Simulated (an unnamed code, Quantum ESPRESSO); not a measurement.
# Screening and band shifts of 1T-MgCl2, 1 layer, part 3 of 6

Wanted: polarisability and gap of 1T-MgCl2, 1 layer against a perpendicular field.

Quantum ESPRESSO 7.5; plane-wave DFT, vdW-DF-cx, GBRV ultrasoft pseudopotentials made under PBE; geometry and cross-check by the unnamed code with PAW datasets.

So far. Step 3 (SCF with pw.x: no field): The run needed 10 iterations to bring the estimated error under 1e-09 Ry; the largest force on any atom, held or free, is 0.05 eV/Å. Step 4 (Electrostatic potential): The vacuum is flat to 0.1 meV/Å, so its level is well defined. Inside the slab the curve depends on the local part of the pseudopotentials; only the vacuum level has a meaning of its own.

## (5) Band structure: no field

A bands run reads the converged density and follows the path given under K_POINTS.

Contents of f0.bands.in:

```
&control
  prefix = 'f0.bands'
  outdir = './out'
  pseudo_dir = './pseudo'
  calculation = 'bands'
  tefield = .true.
  dipfield = .true.
/
&system
  ibrav = 0
  nat = 3
  ntyp = 2
  ecutwfc = 40
  ecutrho = 200
  input_dft = 'vdw-df-cx'
  occupations = 'smearing'
  smearing = 'fd'
  degauss = 0.004
  edir = 3
  emaxpos = 0.97
  eopreg = 0.04
  eamp = 0.0
  nbnd = 18
/
&electrons
  conv_thr = 1e-07
  mixing_beta = 0.4
  electron_maxstep = 120
  mixing_mode = 'local-TF'
/
ATOMIC_SPECIES
  Cl  35.4500  cl_pbe_v1.4.uspp.F.UPF
  Mg  24.3050  mg_pbe_v1.4.uspp.F.UPF
CELL_PARAMETERS angstrom
  3.67007034047250 0.00000000000000 0.00000000000000
  -1.83503517023625 3.17837414852499 -0.00000000000000
  0.00000000000000 0.00000000000000 19.18798560320000
ATOMIC_POSITIONS crystal
  Cl  0.666666666667 0.333333333333 0.428316550165
  Mg  -0.000000000000 0.000000000000 0.499999936859
  Cl  0.333333333333 0.666666666667 0.571683512976
K_POINTS crystal_b
4
  0.0000000000 0.0000000000 0.0000000000 14
  0.5000000000 0.0000000000 0.0000000000 14
  0.3333333333 0.3333333333 0.0000000000 14
  0.0000000000 0.0000000000 0.0000000000 1
```

Started as:

```bash
$ cp -r out/f0.save out/f0.bands.save
$ cp out/f0.xml out/f0.bands.xml
$ OMP_NUM_THREADS=1 mpirun -n 4 pw.x -nk 4 -in f0.bands.in > f0.bands.out
```

The program printed:

```text
[banner, memory and clock lines left out]
Program PWSCF v.7.5 starts

          URL

     Presently no symmetry can be used with electric field

     IMPORTANT: XC functional enforced from input :
     Exchange-correlation= VDW-DF-CX
                           (   1   4  27   0   1   0   0)
     Any further DFT definition will be discarded
     Please, verify this is what you really want

     Atomic positions and unit cell read from directory:
     ./out/f0.bands.save/

     G-vector sticks info

     bravais-lattice index     =            0
     lattice parameter (alat)  =       6.9354  a.u.
     unit-cell volume          =    1510.4467 (a.u.)^3
     number of atoms/cell      =            3
     number of atomic types    =            2
     number of electrons       =        24.00
     number of Kohn-Sham states=           18
     kinetic-energy cutoff     =      40.0000  Ry
     charge density cutoff     =     200.0000  Ry
     Exchange-correlation= VDW-DF-CX
                           (   1   4  27   0   1   0   0)

     celldm(1)=   6.935428  celldm(2)=   0.000000  celldm(3)=   0.000000
     celldm(4)=   0.000000  celldm(5)=   0.000000  celldm(6)=   0.000000

     crystal axes: (cart. coord. in units of alat)
               a(1) = (   1.000000   0.000000   0.000000 )
               a(2) = (  -0.500000   0.866025  -0.000000 )
               a(3) = (   0.000000   0.000000   5.228234 )

     reciprocal axes: (cart. coord. in units 2 pi/alat)
               b(1) = (  1.000000  0.577350 -0.000000 )
               b(2) = (  0.000000  1.154701  0.000000 )
               b(3) = ( -0.000000  0.000000  0.191269 )

     PseudoPot. # 1 for Cl read from file:
     ./pseudo/cl_pbe_v1.4.uspp.F.UPF
     Pseudo is Ultrasoft + core correction, Zval =  7.0
     Generated by new atomic code, or converted to UPF format
     Using radial grid of  909 points,  6 beta functions with:
                l(1) =   0
                l(2) =   0
                l(3) =   1
                l(4) =   1
                l(5) =   2
                l(6) =   2
     Q(r) pseudized with  8 coefficients,  rinner =    1.300   1.300   1.300
                                                       1.300   1.300

     PseudoPot. # 2 for Mg read from file:
     ./pseudo/mg_pbe_v1.4.uspp.F.UPF
     Pseudo is Ultrasoft, Zval = 10.0
     Generated by new atomic code, or converted to UPF format
     Using radial grid of  821 points,  7 beta functions with:
                l(1) =   0
                l(2) =   0
                l(3) =   0
                l(4) =   1
                l(5) =   1
                l(6) =   2
                l(7) =   2
     Q(r) pseudized with  8 coefficients,  rinner =    1.200   1.200   1.200
                                                       1.200   1.200

     atomic species   valence    mass     pseudopotential
     Cl                7.00    35.45000     Cl( 1.00)
     Mg               10.00    24.30500     Mg( 1.00)

     No symmetry found

   Cartesian axes

     site n.     atom                  positions (alat units)
         1        Cl     tau(   1) = (   0.5000000   0.2886751   2.2393390  )
         2        Mg     tau(   2) = (   0.0000000   0.0000000   2.6141165  )
         3        Cl     tau(   3) = (  -0.0000000   0.5773503   2.9888950  )

     number of k points=    43  Fermi-Dirac smearing, width (Ry)=  0.0040
                       cart. coord. in units 2pi/alat
        k(    1) = (   0.0000000   0.0000000   0.0000000), wk =   0.0465116
        k(    2) = (   0.0357143   0.0206197   0.0000000), wk =   0.0465116
        k(    3) = (   0.0714286   0.0412393   0.0000000), wk =   0.0465116
        k(    4) = (   0.1071429   0.0618590   0.0000000), wk =   0.0465116
        k(    5) = (   0.1428571   0.0824786   0.0000000), wk =   0.0465116
        k(    6) = (   0.1785714   0.1030983   0.0000000), wk =   0.0465116
        k(    7) = (   0.2142857   0.1237179   0.0000000), wk =   0.0465116
        k(    8) = (   0.2500000   0.1443376   0.0000000), wk =   0.0465116
        k(    9) = (   0.2857143   0.1649572   0.0000000), wk =   0.0465116
        k(   10) = (   0.3214286   0.1855769   0.0000000), wk =   0.0465116
        k(   11) = (   0.3571429   0.2061965   0.0000000), wk =   0.0465116
        k(   12) = (   0.3928571   0.2268162   0.0000000), wk =   0.0465116
        k(   13) = (   0.4285714   0.2474358   0.0000000), wk =   0.0465116
        k(   14) = (   0.4642857   0.2680555   0.0000000), wk =   0.0465116
        k(   15) = (   0.5000000   0.2886751   0.0000000), wk =   0.0465116
        k(   16) = (   0.4880952   0.3092948   0.0000000), wk =   0.0465116
        k(   17) = (   0.4761905   0.3299144   0.0000000), wk =   0.0465116
        k(   18) = (   0.4642857   0.3505341   0.0000000), wk =   0.0465116
        k(   19) = (   0.4523810   0.3711537   0.0000000), wk =   0.0465116
        k(   20) = (   0.4404762   0.3917734   0.0000000), wk =   0.0465116
        k(   21) = (   0.4285714   0.4123930   0.0000000), wk =   0.0465116
        k(   22) = (   0.4166667   0.4330127   0.0000000), wk =   0.0465116
        k(   23) = (   0.4047619   0.4536324   0.0000000), wk =   0.0465116
        k(   24) = (   0.3928571   0.4742520   0.0000000), wk =   0.0465116
        k(   25) = (   0.3809524   0.4948717   0.0000000), wk =   0.0465116
        k(   26) = (   0.3690476   0.5154913   0.0000000), wk =   0.0465116
        k(   27) = (   0.3571429   0.5361110   0.0000000), wk =   0.0465116
        k(   28) = (   0.3452381   0.5567306   0.0000000), wk =   0.0465116
        k(   29) = (   0.3333333   0.5773503   0.0000000), wk =   0.0465116
        k(   30) = (   0.3095238   0.5361110   0.0000000), wk =   0.0465116
        k(   31) = (   0.2857143   0.4948717   0.0000000), wk =   0.0465116
        k(   32) = (   0.2619048   0.4536324   0.0000000), wk =   0.0465116
        k(   33) = (   0.2380952   0.4123930   0.0000000), wk =   0.0465116
        k(   34) = (   0.2142857   0.3711537   0.0000000), wk =   0.0465116
        k(   35) = (   0.1904762   0.3299144   0.0000000), wk =   0.0465116
        k(   36) = (   0.1666667   0.2886751   0.0000000), wk =   0.0465116
        k(   37) = (   0.1428571   0.2474358   0.0000000), wk =   0.0465116
        k(   38) = (   0.1190476   0.2061965   0.0000000), wk =   0.0465116
        k(   39) = (   0.0952381   0.1649572   0.0000000), wk =   0.0465116
        k(   40) = (   0.0714286   0.1237179   0.0000000), wk =   0.0465116
        k(   41) = (   0.0476190   0.0824786   0.0000000), wk =   0.0465116
        k(   42) = (   0.0238095   0.0412393   0.0000000), wk =   0.0465116
        k(   43) = (   0.0000000   0.0000000   0.0000000), wk =   0.0465116

[...]
-78.4990 -45.2487 -45.2469 -45.2435 -18.1907 -17.8573  -7.9662  -7.5149
    -6.3406  -6.2189  -5.5843  -5.5313   1.9788   2.6736   3.5136   3.8880
     4.5296   5.1505

          k = 0.3929 0.2268 0.0000 (  6450 PWs)   bands (ev):

   -78.4990 -45.2486 -45.2473 -45.2436 -18.1288 -17.8508  -8.0972  -7.6140
    -6.2986  -6.2629  -5.6131  -5.5792   1.8701   2.7215   3.5027   4.1134
     4.7552   5.5254

          k = 0.4286 0.2474 0.0000 (  6464 PWs)   bands (ev):

   -78.4990 -45.2486 -45.2476 -45.2437 -18.0770 -17.8503  -8.2007  -7.6878
    -6.2953  -6.2459  -5.6348  -5.6275   1.7835   2.7540   3.4284   4.3965
     5.0236   5.7132

          k = 0.4643 0.2681 0.0000 (  6450 PWs)   bands (ev):

   -78.4990 -45.2485 -45.2478 -45.2438 -18.0410 -17.8536  -8.2663  -7.7338
    -6.3151  -6.2014  -5.6661  -5.6482   1.7286   2.7753   3.3649   4.6327
     5.3062   5.8024

          k = 0.5000 0.2887 0.0000 (  6438 PWs)   bands (ev):

   -78.4990 -45.2485 -45.2479 -45.2438 -18.0277 -17.8557  -8.2886  -7.7494
    -6.3218  -6.1836  -5.6814  -5.6528   1.7099   2.7833   3.3405   4.7272
     5.5028   5.7978

          k = 0.4881 0.3093 0.0000 (  6447 PWs)   bands (ev):

   -78.4990 -45.2485 -45.2479 -45.2438 -18.0266 -17.8556  -8.2853  -7.7465
    -6.3366  -6.1848  -5.6777  -5.6596   1.7261   2.8005   3.3490   4.7336
     5.4869   5.7629

          k = 0.4762 0.3299 0.0000 (  6443 PWs)   bands (ev):

   -78.4990 -45.2485 -45.2478 -45.2438 -18.0236 -17.8550  -8.2752  -7.7378
    -6.3793  -6.1888  -5.6793  -5.6679   1.7735   2.8512   3.3750   4.7526
     5.4338   5.7156

          k = 0.4643 0.3505 0.0000 (  6449 PWs)   bands (ev):

   -78.4990 -45.2485 -45.2478 -45.2439 -18.0187 -17.8542  -8.2586  -7.7235
    -6.4457  -6.1972  -5.7090  -5.6550   1.8489   2.9334   3.4190   4.7844
     5.3426   5.6909

          k = 0.4524 0.3712 0.0000 (  6453 PWs)   bands (ev):

   -78.4990 -45.2485 -45.2477 -45.2441 -18.0119 -17.8533  -8.2356  -7.7038
    -6.5304  -6.2125  -5.7441  -5.6419   1.9472   3.0437   3.4823   4.8289
     5.2284   5.6833

          k = 0.4405 0.3918 0.0000 (  6455 PWs)   bands (ev):

   -78.4990 -45.2485 -45.2477 -45.2442 -18.0034 -17.8523  -8.2064  -7.6789
    -6.6287  -6.2382  -5.7786  -5.6308   2.0612   3.1775   3.5660   4.8861
     5.1062   5.6828

          k = 0.4286 0.4124 0.0000 (  6473 PWs)   bands (ev):

   -78.4990 -45.2485 -45.2476 -45.2444 -17.9934 -17.8516  -8.1714  -7.6495
    -6.7360  -6.2775  -5.8065  -5.6230   2.1827   3.3291   3.6704   4.9559
     4.9874   5.6826

          k = 0.4167 0.4330 0.0000 (  6493 PWs)   bands (ev):

   -78.4990 -45.2485 -45.2474 -45.2446 -17.9820 -17.8513  -8.1312  -7.6161
    -6.8484  -6.3313  -5.8236  -5.6193   2.3031   3.4917   3.7932   4.8820
     5.0376   5.6780

          k = 0.4048 0.4536 0.0000 (  6487 PWs)   bands (ev):

   -78.4990 -45.2484 -45.2473 -45.2449 -17.9695 -17.8518  -8.0863  -7.5798
    -6.9620  -6.3969  -5.8291  -5.6200   2.4145   3.6576   3.9260   4.8026
     5.1297   5.6661

          k = 0.3929 0.4743 0.0000 (  6479 PWs)   bands (ev):

   -78.4990 -45.2484 -45.2472 -45.2451 -17.9562 -17.8533  -8.0379  -7.5418
    -7.0732  -6.4692  -5.8244  -5.6252   2.5110   3.8184   4.0507   4.7668
     5.2295   5.6454

          k = 0.3810 0.4949 0.0000 (  6467 PWs)   bands (ev):

   -78.4990 -45.2484 -45.2470 -45.2453 -17.9423 -17.8561  -7.9877  -7.5041
    -7.1780  -6.5420  -5.8119  -5.6350   2.5888   3.9650   4.1412   4.7940
     5.3317   5.6176

          k = 0.3690 0.5155 0.0000 (  6461 PWs)   bands (ev):

   -78.4990 -45.2484 -45.2468 -45.2456 -17.9281 -17.8607  -7.9383  -7.4693
    -7.2718  -6.6087  -5.7935  -5.6493   2.6463   4.0880   4.1874   4.8803
     5.4282   5.5885

          k = 0.3571 0.5361 0.0000 (  6465 PWs)   bands (ev):

   -78.4990 -45.2484 -45.2467 -45.2458 -17.9140 -17.8671  -7.8943  -7.4410
    -7.3486  -6.6629  -5.7709  -5.6680   2.6840   4.1780   4.2070   4.9846
     5.5077   5.5689

          k = 0.3452 0.5567 0.0000 (  6479 PWs)   bands (ev):

   -78.4990 -45.2484 -45.2465 -45.2461 -17.9003 -17.8759  -7.8628  -7.4227
    -7.3998  -6.6983  -5.7453  -5.6908   2.7039   4.2196   4.2275   5.0588
     5.5587   5.5692

          k = 0.3333 0.5774 0.0000 (  6483 PWs)   bands (ev):

   -78.4990 -45.2484 -45.2463 -45.2463 -17.8872 -17.8872  -7.8516  -7.4172
    -7.4172  -6.7105  -5.7175  -5.7175   2.7097   4.2336   4.2336   5.0820
     5.5799   5.5820

          k = 0.3095 0.5361 0.0000 (  6465 PWs)   bands (ev):

   -78.4990 -45.2484 -45.2466 -45.2459 -17.9182 -17.8643  -7.8829  -7.4391
    -7.3554  -6.6652  -5.7806  -5.6589   2.6951   4.1356   4.2594   5.0230
     5.4855   5.5505

          k = 0.2857 0.4949 0.0000 (  6467 PWs)   bands (ev):

   -78.4990 -45.2484 -45.2468 -45.2454 -17.9613 -17.8475  -7.9251  -7.4744
    -7.2267  -6.5519  -5.8515  -5.6002   2.6698   3.9530   4.2495   4.8597
     5.3101   5.4768

          k = 0.2619 0.4536 0.0000 (  6481 PWs)   bands (ev):

   -78.4990 -45.2485 -45.2469 -45.2450 -18.0165 -17.8385  -7.9349  -7.4882
    -7.0815  -6.4029  -5.9211  -5.5453   2.6518   3.7438   4.1535   4.6210
     5.1020   5.4760

          k = 0.2381 0.4124 0.0000 (  6493 PWs)   bands (ev):

   -78.4990 -45.2485 -45.2468 -45.2446 -18.0828 -17.8380  -7.9030  -7.4618
    -6.9427  -6.2384  -5.9763  -5.4972   2.6464   3.5353   3.8934   4.4828
     4.8864   5.3945

          k = 0.2143 0.3712 0.0000 (  6485 PWs)   bands (ev):

   -78.4990 -45.2486 -45.2465 -45.2442 -18.1579 -17.8463  -7.8352  -7.3874
    -6.8229  -6.0708  -6.0010  -5.4581   2.6457   3.3350   3.5377   4.4454
     4.6734   5.0626

          k = 0.1905 0.3299 0.0000 (  6469 PWs)   bands (ev):

   -78.4990 -45.2487 -45.2461 -45.2439 -18.2387 -17.8623  -7.7487  -7.2640
    -6.7207  -5.9847  -5.9090  -5.4291   2.6090   3.1408   3.2153   4.3791
     4.4371   4.7736

          k = 0.1667 0.2887 0.0000 (  6461 PWs)   bands (ev):

   -78.4991 -45.2488 -45.2456 -45.2435 -18.3218 -17.8845  -7.6697  -7.0954
    -6.6126  -5.9315  -5.7595  -5.4105   2.4340   2.9486   3.0478   4.1242
     4.1909   4.6236

          k = 0.1429 0.2474 0.0000 (  6461 PWs)   bands (ev):

   -78.4991 -45.2489 -45.2450 -45.2432 -18.4032 -17.9108  -7.6226  -6.8888
    -6.4672  -5.8572  -5.6277  -5.4016   2.1253   2.7574   3.0129   3.7684
     3.9725   4.5789

          k = 0.1190 0.2062 0.0000 (  6437 PWs)   bands (ev):

   -78.4991 -45.2491 -45.2444 -45.2430 -18.4791 -17.9386  -7.6142  -6.6551
    -6.2753  -5.7760  -5.5177  -5.4015   1.7818   2.5689   2.9754   3.4106
     3.8071   4.5063

          k = 0.0952 0.1650 0.0000 (  6415 PWs)   bands (ev):

   -78.4992 -45.2492 -45.2437 -45.2428 -18.5463 -17.9654  -7.6327  -6.4083
    -6.0588  -5.6925  -5.4334  -5.4079   1.4454   2.3836   2.8854   3.0779
     3.6903   4.5270

          k = 0.0714 0.1237 0.0000 (  6399 PWs)   bands (ev):

   -78.4992 -45.2492 -45.2432 -45.2426 -18.6016 -17.9890  -7.6623  -6.1656
    -5.8651  -5.5950  -5.4286  -5.3688   1.1386   2.2004   2.7695   2.8018
     3.5887   4.4800

          k = 0.0476 0.0825 0.0000 (  6385 PWs)   bands (ev):

   -78.4992 -45.2493 -45.2428 -45.2425 -18.6429 -18.0073  -7.6907  -5.9458
    -5.7462  -5.4680  -5.4574  -5.3321   0.8866   2.0284   2.6084   2.6662
     3.5016   4.4146

          k = 0.0238 0.0412 0.0000 (  6363 PWs)   bands (ev):

   -78.4992 -45.2494 -45.2425 -45.2425 -18.6683 -18.0189  -7.7104  -5.7691
    -5.6941  -5.5041  -5.3542  -5.3146   0.7182   1.9001   2.5000   2.5977
     3.4431   4.3687

          k = 0.0000 0.0000 0.0000 (  6343 PWs)   bands (ev):

   -78.4992 -45.2494 -45.2424 -45.2424 -18.6769 -18.0229  -7.7174  -5.6796
    -5.6796  -5.5470  -5.3100  -5.3100   0.6586   1.8524   2.4657   2.5740
     3.4227   4.3525

     XML data file, pseudopotentials, collected wavefunctions

Note: The following floating-point exceptions are signalling: IEEE_UNDERFLOW_FLAG
Note: The following floating-point exceptions are signalling: IEEE_UNDERFLOW_FLAG
Note: The following floating-point exceptions are signalling: IEEE_UNDERFLOW_FLAG
Note: The following floating-point exceptions are signalling: IEEE_UNDERFLOW_FLAG
[key lines of the parts left out:]
Dipole field         -0.0000 Ry au,
```

Read from the output:

```
conduction bottom, on the run's zero : 0.6586 eV
gap by band count                    : 5.969 eV
```

Band numbers count within the set of bands kept for display. Electronic bands along the path, in eV, zero at the highest filled level of the SCF mesh; v1 is the highest filled band, c1 the lowest empty one:

```
  point     v4     v3     v2     v1    c1
      Γ  -0.37  -0.24   0.00   0.00  5.97
halfway  -0.93  -0.72  -0.16  -0.12  7.33
      M  -1.01  -0.87  -0.37  -0.34  7.02
halfway  -1.54  -1.02  -0.51  -0.31  7.61
      K  -2.11  -1.40  -0.41  -0.41  8.02
halfway  -1.30  -0.62  -0.45  -0.10  7.74
      Γ  -0.37  -0.24   0.00   0.00  5.97
```

The electronic bands as a text plot (rows in eV):

```
    7.8 |                          +++++++++++++++++++
    7.3 |        +++++++++      +++                   ++
    6.9 |       +         ++++++                        +++
    6.4 |    +++                                           +++
    6.0 |++++                                                 +++
    5.5 |
    5.0 |
    4.6 |
    4.1 |
    3.7 |
    3.2 |
    2.7 |
    2.3 |
    1.8 |
    1.4 |
    0.9 |
    0.5 |
    0.0 |***************                       ******************
   -0.5 |**********  ****************************  **************
   -0.9 |    *** ********************         *****     *****
   -1.4 |       ***             **** *********   ********
   -1.8 |          **               ****  *******  ***
   -2.3 |********************************************************
   -2.7 |              ****************************
         Γ                   M           K                      Γ
```

Along this path the valence top lies at Γ and the conduction bottom at Γ.

## (6) Self-consistent run: field 0.1 V/Å

eamp is the field in Hartree atomic units (1 a.u. = 51.42 V/Å). With dipfield on, it is the field in the vacuum beside an isolated sheet. The run starts from the density of the one before.

Contents of f1.in:

```
&control
  prefix = 'f1'
  outdir = './out'
  pseudo_dir = './pseudo'
  calculation = 'scf'
  tprnfor = .true.
  tefield = .true.
  dipfield = .true.
/
&system
  ibrav = 0
  nat = 3
  ntyp = 2
  ecutwfc = 40
  ecutrho = 200
  input_dft = 'vdw-df-cx'
  occupations = 'smearing'
  smearing = 'fd'
  degauss = 0.004
  edir = 3
  emaxpos = 0.97
  eopreg = 0.04
  eamp = 0.00194469
/
&electrons
  conv_thr = 1e-09
  mixing_beta = 0.4
  electron_maxstep = 120
  mixing_mode = 'plain'
  startingpot = 'file'
/
ATOMIC_SPECIES
  Cl  35.4500  cl_pbe_v1.4.uspp.F.UPF
  Mg  24.3050  mg_pbe_v1.4.uspp.F.UPF
CELL_PARAMETERS angstrom
  3.67007034047250 0.00000000000000 0.00000000000000
  -1.83503517023625 3.17837414852499 -0.00000000000000
  0.00000000000000 0.00000000000000 19.18798560320000
ATOMIC_POSITIONS crystal
  Cl  0.666666666667 0.333333333333 0.428316550165
  Mg  -0.000000000000 0.000000000000 0.499999936859
  Cl  0.333333333333 0.666666666667 0.571683512976
K_POINTS automatic
  12 12 1 0 0 0
```

Started as:

```bash
$ cp -r out/f0.save out/f1.save
$ OMP_NUM_THREADS=1 mpirun -n 4 pw.x -nk 4 -in f1.in > f1.out
```

The program printed:

```text
[banner, memory and clock lines left out]
Program PWSCF v.7.5 starts
[...]
number of electrons       =        24.00
     number of Kohn-Sham states=           16
     kinetic-energy cutoff     =      40.0000  Ry
     charge density cutoff     =     200.0000  Ry
[...]
number of k points=    74  Fermi-Dirac smearing, width (Ry)=  0.0040
[...]
Dense  grid:    72127 G-vectors     FFT dimensions: (  32,  32, 180)
[...]
The initial density is read from file :
[...]
negative rho (up, down):  2.922E-02 0.000E+00
[...]
Starting wfcs are   13 randomized atomic wfcs +    3 random wfcs
[...]
negative rho (up, down):  2.927E-02 0.000E+00
[...]
estimated scf accuracy    <       0.00076958 Ry
[...]
negative rho (up, down):  2.928E-02 0.000E+00
[...]
estimated scf accuracy    <       0.00014121 Ry
[...]
negative rho (up, down):  2.928E-02 0.000E+00
[...]
estimated scf accuracy    <       0.00000303 Ry
[...]
negative rho (up, down):  2.925E-02 0.000E+00
[...]
estimated scf accuracy    <       0.00000049 Ry
[...]
negative rho (up, down):  2.924E-02 0.000E+00
[...]
estimated scf accuracy    <          8.6E-09 Ry
[...]
negative rho (up, down):  2.923E-02 0.000E+00
[...]
estimated scf accuracy    <          1.6E-09 Ry
[...]
negative rho (up, down):  2.922E-02 0.000E+00
[...]
Computed dipole along edir(3) :
        Dipole                0.0457 Ry au,          0.1163 Debye
        Dipole field          0.0004 Ry au,
        E field amplitude [Ha a.u.]:  1.9447E-03
        Potential amp.        0.1089 Ry
        Total length         34.8096 bohr
[...]
the Fermi energy is    -2.3100 ev
!    total energy              =    -192.12406723 Ry
     estimated scf accuracy    <          4.3E-11 Ry
     smearing contrib. (-TS)   =       0.00000000 Ry
     internal energy E=F+TS    =    -192.12406723 Ry
[...]
one-electron contribution =    -767.48067424 Ry
     hartree contribution      =     381.21564412 Ry
     xc contribution           =     -35.67365430 Ry
     ewald contribution        =     229.81477771 Ry
     electric field correction =      -0.00016051 Ry
     convergence has been achieved in   7 iterations
     negative rho (up, down):  2.922E-02 0.000E+00
[...]
Total force =     0.003993     Total SCF correction =     0.000030
[...]
```

Read from the output:

```
free energy                          : -2613.9811 eV
Fermi energy                         : -2.31 eV
dipole along the normal              : 0.02421 e·Å
valence top, on the run's zero       : -5.292 eV
conduction bottom, on the run's zero : 0.6660 eV
gap by band count                    : 5.958 eV
```

The dipole goes from -0.0000 to 0.0242 e Å, 0.2421 e Å per V/Å.

(Continued in part 4 of 6.)

[Logs are printed without paths, hosts, clocks, repeated set-up lines and the standing remarks that a program may print on its own settings, such as how far it seeks lower states.]

[Hosts, paths, dates, database ids (printed as entryN), source tags and the programs' standing remarks are cut or masked in the printed files.]

[Maps of the electrostatic potential energy from the unnamed code leave out the sawtooth potential of an applied field or a dipole correction, so their vacuum need not be flat; planar profiles and work functions include it.]
